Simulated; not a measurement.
# λ, α²F and ρ(T) of AgAu in the L11 ordering, part 2 of 4

How good a conductor is AgAu in the L11 ordering when only phonons scatter, and how much computing does the answer need?

DFT LDA, scalar-relativistic, plane waves, PAW.

So far. Step 2 (Relaxing cell and atoms): The largest force is now zero by symmetry and the largest stress component 0.021 GPa. Step 3 (Tight relaxation): The largest force is now zero by symmetry and the largest stress component 7.7e-5 GPa, small enough for phonons. The relaxed cell has a = 2.851, c = 13.873 Å (conventional setting).

The structure was built from a prototype and need not be the compound's stable phase.

## 4. Phonons: q 2×2×2, k 6×6×6

Before any scattering is computed, the phonons show whether the structure is a minimum.

input.yaml

```yaml
crystal:
  lattice:
    - [4.01392068, 1.9978617149, 1.9978617149]
    - [1.9978617149, 4.01392068, 1.9978617149]
    - [1.9978617149, 1.9978617149, 4.01392068]
  atoms:
    - { symbol: Ag, position: [0.0, 0.0, 0.0] }
    - { symbol: Au, position: [0.5, 0.5, 0.5] }
kpoints:
  mp_grid: { grid: [6, 6, 6] }
hamiltonian:
  xc: lda
scf:
  occupations: { method: methfessel_paxton, width: 0.2 }
output:
  eigenvalues: true
phonons:
  method: dfpt
  qmesh: [2, 2, 2]
  temperatures: { t_max: 1000, t_step: 50 }
  qpath:
    path:
      - [[0.0, 0.0, 0.0], [0.5, 0.5, 0.5], [0.81221504, 0.18778496, 0.5]]
      - [[0.5, -0.18778496, 0.18778496], [0.5, 0.0, 0.0], [0.0, 0.0, 0.0], [0.34389248, -0.34389248, 0.0]]
      - [[0.65610752, 0.0, 0.34389248], [0.5, 0.0, 0.5], [0.0, 0.0, 0.0]]
    npoints: 10
```

Run with:

```bash
$ dft run input.yaml --threads 4 --pin off --max-ram 8192MiB --backend cpu --events-out ev --progress --plain --runs-dir out
```

Numbers of over 12 decimals in the logs are rounded to 6 here.

Log:

```text
[...]
Crystal: 2 atoms, lattice volume = 32.555 Å³
Basis set: ecut = 420 eV, 663 PW (Γ), exchange–correlation on 72×72×72 points (8 copies of the dense FFT grid, shifted against one another)
Bands: 23, of which v1, the nominal top of the filled ones, is band 19 counted from 1 (18 counted from 0)
Symmetry: 12 space group operations
k-points: 32 of 216
[...]
SCF iter   1: F=—  HF=-20323.110500 eV  |F-HF|=—  |Δ(HF+E_count)|=         —  Δρ=1.23e-2  dr2=3.98e-2  ethr=1.77e-3  ⟨swp⟩=4.3  Hψ=2690  notcnv=0
[...]
SCF iter   9: F=-20323.099386 eV  HF=-20323.099386 eV  |F-HF|=0.00e0  |Δ(HF+E_count)|=  4.73e-11  S|Δr|=    0.00e0  Δρ=1.65e-7  dr2=6.87e-12  ethr=1.00e-12  ⟨swp⟩=4.4  Hψ=3212  notcnv=0
SCF 1 converged in 9 iterations: F = -20323.099386 eV  dr2 = 6.87e-12
[...]
SCF iter   2: F=-20323.099386 eV  HF=-20323.099386 eV  |F-HF|=3.64e-12  |Δ(HF+E_count)|=  2.18e-10  S|Δr|=    0.00e0  Δρ=1.40e-7  dr2=5.09e-12  ethr=1.00e-12  ⟨swp⟩=5.6  Hψ=2724  notcnv=0
SCF 2 converged in 2 iterations: F = -20323.099386 eV  dr2 = 5.09e-12
phonons: the bands overlap, so this run is a metal and interpolates without the dipole-dipole term. If the crystal is really an insulator or semiconductor, its LO-TO splitting is missing
NSCF: frozen V_eff on 32 k-points
WARN: eigensolver did not converge (k=14): 1 band(s) unlocked after 20 sweeps at ethr=1.07e-12 eV (storage-precision floor; scheduled 1.00e-12 eV) (lowest unlocked band 22, counted from 0; max residual 1.63e-4 eV among the unlocked bands, 1.63e-4 eV over every band; other slots of this pass that fall short are told together in one closing line; warning suppressed until the next SCF loop or pass starts)
[...]
DFPT response loops at q = (0, 0, 0) (fractional): preconditioner auto → Kerker (q_TF=auto, 2.800 Å⁻¹) (partly filled bands, converged f_vac=0.000); β = 1.00, the filter's whole step (`scf.mixing.beta` (0.50) is not read by the response loops under this deck's `scf.mixing.preconditioner`; to damp them name `kerker` or `kerker_dos`, under which they read `scf.mixing.beta`, and type it under 1.00, their step now; both keys bind the ground state too); Broyden in place of MSR1
[...]
SCF converged after 9 iterations
Stability not checked: this state was not tested for a lower state beside it, because cold or Methfessel-Paxton smearing, or corrected tetrahedra, fill the levels in a way that the test cannot read (fill_not_monotonic; see scf.lower_state_search)
Free energy (F): -20323.099386 eV
[...]
Internal energy: -20323.096376 eV  (E = F + TS)
E sigma→0 (E₀):  -20323.098634 eV
Entropy (-TS):   -0.003010 eV (-1.505 meV/atom)
Fermi energy:    19.667089 eV
[...]
--- Band table (eV; the first three rows and the last of 32) ---
  k-point 0: bands = [... 15 lower, 16.2136, 16.2136, 17.4253, 17.4253, 18.9381, 23.4885, 34.1611, 35.0586]
  k-point 1: bands = [... 15 lower, 15.7793, 16.0136, 16.3896, 17.2191, 21.0418, 23.9107, 32.7507, 35.2299]
  k-point 2: bands = [... 15 lower, 16.0880, 16.8111, 16.9506, 17.2618, 22.8215, 26.0867, 27.2190, 30.6857]
  k-point 31: bands = [... 15 lower, 15.2128, 16.0653, 16.0653, 16.7459, 16.7459, 31.0272, 31.7451, 35.2106]
--- Phonons (Γ-DFPT): 2 representative perturbations + reference (Σ response iterations 6) ---
  ASR residual: 1.503e-4 → 0.000e0 eV/Å²; symmetrization residual: 3.211e-6 eV/Å²
  ASR residual per site (eV/Å²): 1.50e-4 5.35e-5
  Γ frequencies (cm⁻¹): 0.00 0.00 0.00 78.81 78.81 181.29
--- Phonons (arbitrary-q DFPT): 4 irreducible q on the 2×2×2 mesh ---
  q = [0.0000, 0.0000, 0.0000] (star 1, of the zone-centre solve; hermiticity 1.66e-6, symmetrization 1.72e-12): -0.00 -0.00 0.00 78.81 78.81 181.29
  q = [0.0000, 0.0000, -0.5000] (star 3, 4 solved perturbations in 360 linear systems a pass and spin channel, the states on 112 of 216 k-point pairs; hermiticity 1.19e-6, symmetrization 6.67e-13): 62.74 84.70 98.66 127.76 145.87 169.18
[...]
q = [-0.5000, -0.5000, -0.5000] (star 1, 2 solved perturbations on 68 of 216 k-point pairs; hermiticity 3.00e-12, symmetrization 8.37e-12): 42.61 42.61 61.75 61.75 105.99 141.56
  sum rule: each row above includes the acoustic sum rule's correction from the zone centre's row sums; it moved no ω² by more than (0.66 cm⁻¹)²
  mesh force constants: q→R imaginary residual 2.24e-17; ASR residual 1.503e-4 → 0.000e0 eV/Å²; symmetrization residual 3.553e-15 eV/Å²
  interpolated dispersion: 73 rows × 6 modes
  density of states and harmonic sums: on the 26×26×26 q-mesh, interpolated from the force constants of a 2×2×2 supercell (no non-analytic term)
  largest difference from the sums on the solved wave vectors: F 7.65e-2 eV, S 1.09e-4 and C_V 3.23e-5 eV/K
  zero-point energy: 0.039870 eV/cell   skipped modes (ω ≤ 0): 3   left out of the sums: 2.84e-5 of the cell's modes: C_V's classical limit lies that fraction below 3 k_B per atom; for a crystal, a wire or a layer, F and S can be off by more, and a phonons.interpolated_qmesh denser along its periods is the remedy for the sampling
```

Run time: 29 s. Hardware: 4 threads of Arm Neoverse V2, shared host; peak memory 0.58 GiB.

The column dr2 measures how far the density is from self-consistency, as an energy; F and HF (Harris–Foulkes) agree once it is small.

Numbers from this step:

| Quantity | Value |
| --- | --- |
| zero point energy | 0.03987 eV/cell |
| share of imaginary modes in the plain interpolation between solved wavevectors | 0 |
| highest frequency, solved or plainly interpolated | 181.3 cm⁻¹ |
| Debye temperature (second moment) | 213 K |

Solved on the 2×2×2 mesh alone; all other wavevectors are interpolated. The phonon branches at the labelled points (cm⁻¹):

```tsv
point	branch 1	branch 2	branch 3	branch 4	branch 5	branch 6
Γ	0	0	0	79	79	181
halfway	26	26	63	73	73	168
T	43	43	62	62	106	142
halfway	63	80	85	99	144	150
H2	75	90	114	140	155	161
jump to H0	75	90	114	140	155	161
halfway	76	78	126	135	139	162
L	63	85	99	128	146	169
halfway	48	48	87	105	130	161
Γ	0	0	0	79	79	181
halfway	36	70	100	116	138	157
S0	75	90	115	146	150	160
jump to S2	75	90	115	146	150	160
halfway	71	84	99	122	165	175
F	64	69	103	108	171	181
halfway	44	44	93	105	130	164
Γ	0	0	0	79	79	181
```

The phonon branches as a text plot (rows in cm⁻¹; labels by their first letter):

```
    178 |**                          *****          *****      **
    170 |  *                ***    **     *        * ******  **
    162 |           ****  **   *  *        *      ***     ***
    155 |   *      ** ****      **          * *****
    147 |    *  ***      *  *** *            ****          *
    140 |     **       *****   * *          *    **
    132 |        *    *   *** * * *           ***  *        *
    125 |            *   *   *             * *   *  *
    117 |       *   *  **  *     * *        * *      *       *
    110 |     **   *        *             *  *    *   ******
    102 |    *    *   *      *    * *      **       ******* * *
     94 |            **       ***        * *      **       ***
     87 |   *    ****  ***   *   *** *    *   ****  *        ***
     79 |**     * * ***   *** *     *******  *                 **
     72 |  *   * * *   *****   *    *       *    *******      *
     64 |  **** * *         *****              **     ****
     57 |      * *              **       * *  *           *
     49 |     * *                 *  *                     *   *
     42 | *  ***                   *      *  *              *
     34 |   *                       *       *                *
     26 |  *                        * * ** *                  * *
     19 | *                          *    *                    *
     11 |*                            * **                      *
      4 |*                             **
         Γ   T        H|H    L         Γ         S|S   F        Γ
```

Lowest modes at the softest wavevector of the mesh. The modes at q = (0.500, 0.500, 0.500) (shares of kinetic energy by element, %):

```tsv
mode	frequency (cm⁻¹)	Ag %	Au %
1	42.6	0	100
2	42.6	0	100
3	61.7	100	0
4	61.7	100	0
5	106.0	0	100
6	141.6	100	0
```

Displacements in mode 2 (42.6 cm⁻¹), the largest set to 1, in the home cell (x, y, z of the real part, then of the imaginary part):
```
Ag1  0.00  0.00  0.00  0.00  0.00  0.00
Au2 -0.73 -0.27  1.00 -0.15  0.21 -0.06
```

Displacements in mode 6 (141.6 cm⁻¹), the largest set to 1, in the home cell:
```
Ag1 1.00 1.00 1.00
Au2 0.00 0.00 0.00
```

Among the solved wavevectors the lowest mode, translations apart, is 42.6 cm⁻¹, so these are real on this k mesh.

(Part 2 of 4 ends here.)

[Logs are printed without paths, hosts, clocks, repeated set-up lines and the standing remarks that a program may print on its own settings, such as how far it seeks lower states.]

[Hosts, paths, dates, database ids (printed as entryN), source tags and the programs' standing remarks are cut or masked in the printed files.]
